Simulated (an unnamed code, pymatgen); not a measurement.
# Powder indexing, worked

Radiation: X-rays of λ = 0.3542 Å. One phase. Its formula is RbSnBi.

The pattern is calculated, not measured: kinematic powder X-ray diffraction, neutral independent atoms without anomalous dispersion, Lorentz-polarisation factor of an unpolarised beam without monochromator (pymatgen; isotropic B of 0.79 Å² (Bi), 0.76 Å² (Sn) and 0.87 Å² (Rb)). The library's third form-factor coefficient of Sn was corrected from 2.118 to 2.78. Listed are lines of intensity 1 or more between 1° and 14°.

```csv
2θ (°),d (Å),I
4.066,4.9927,18.3
4.929,4.1183,1.9
6.901,2.9426,100.0
7.045,2.8825,84.4
8.136,2.4963,3.7
9.868,2.0591,38.5
10.770,1.8871,3.6
11.161,1.8212,7.9
11.883,1.7109,2.7
12.135,1.6755,41.9
12.218,1.6642,18.0
13.210,1.5396,28.1
13.827,1.4713,1.8
```

Q: What are the crystal system, the lattice parameters and the possible space groups?

The lines index on hexagonal axes, where 1/d² = 4(h² + hk + k²)/(3a²) + l²/c². Least squares over the listed lines gives 4/(3a²) = 0.040118 and 1/c² = 0.018844 Å⁻².

| 2θ (°) | 1/d² obs | hkl | 1/d² calc |
| --- | --- | --- | --- |
| 4.066 | 0.04012 | 100 | 0.04012 |
| 4.929 | 0.05895 | 101 | 0.05896 |
| 6.901 | 0.11549 | 102 | 0.11549 |
| 7.045 | 0.12036 | 110 | 0.12035 |
| 8.136 | 0.16045 | 200 | 0.16047 |
| 9.868 | 0.23585 | 202 | 0.23585 |
| 10.770 | 0.28081 | 210 | 0.28083 |
| 11.161 | 0.30150 | 004 | 0.30150 |
| 11.883 | 0.34163 | 104 | 0.34161 |
| 12.135 | 0.35622 | 212 | 0.35620 |
| 12.218 | 0.36109 | 300 | 0.36106 |
| 13.210 | 0.42183 | 114 | 0.42185 |
| 13.827 | 0.46196 | 204 | 0.46197 |

Cell: a = 5.765 Å, c = 7.285 Å; volume 209.7 Å³.

In the true structure no condition holds for general hkl: the lattice is primitive. Further conditions: hhl: l=2n (conditions on zones mark glide planes, those on rows screw axes). Absences alone leave P31c, P-31c, P6_3mc, P-62c and P6_3/mmc; intensities must choose among them.

In the model, 2 formula units of RbSnBi fill the cell, 34.9 Å³ a site, density 6.54 g/cm³.

The structure behind the pattern is RbSnBi in P6_3/mmc (no. 194):

| site | atom | x | y | z |
| --- | --- | --- | --- | --- |
| 2a | Bi | 0 | 0 | 0 |
| 2c | Sn | 1/3 | 2/3 | 1/4 |
| 2d | Rb | 1/3 | 2/3 | 3/4 |

The structure is made up (other elements in a known structure type) and was relaxed with DFT (r2SCAN) in that symmetry; it need not be stable.

Run times and hardware (RbSnBi), all on 4 threads of Arm Neoverse V1, shared host:

| program | run | level | atoms | k-mesh | cutoff | wall time |
| --- | --- | --- | --- | --- | --- | --- |
| pymatgen | X-ray powder pattern | – | – | – | – | 1.4 s |
| unnamed code | cell relaxation | r2SCAN | 6 | 6×6×3 | 500 eV | 33 s |

[Logs are printed without paths, hosts, clocks, repeated set-up lines and the standing remarks that a program may print on its own settings, such as how far it seeks lower states.]

[A formula made up here can match a known compound.]
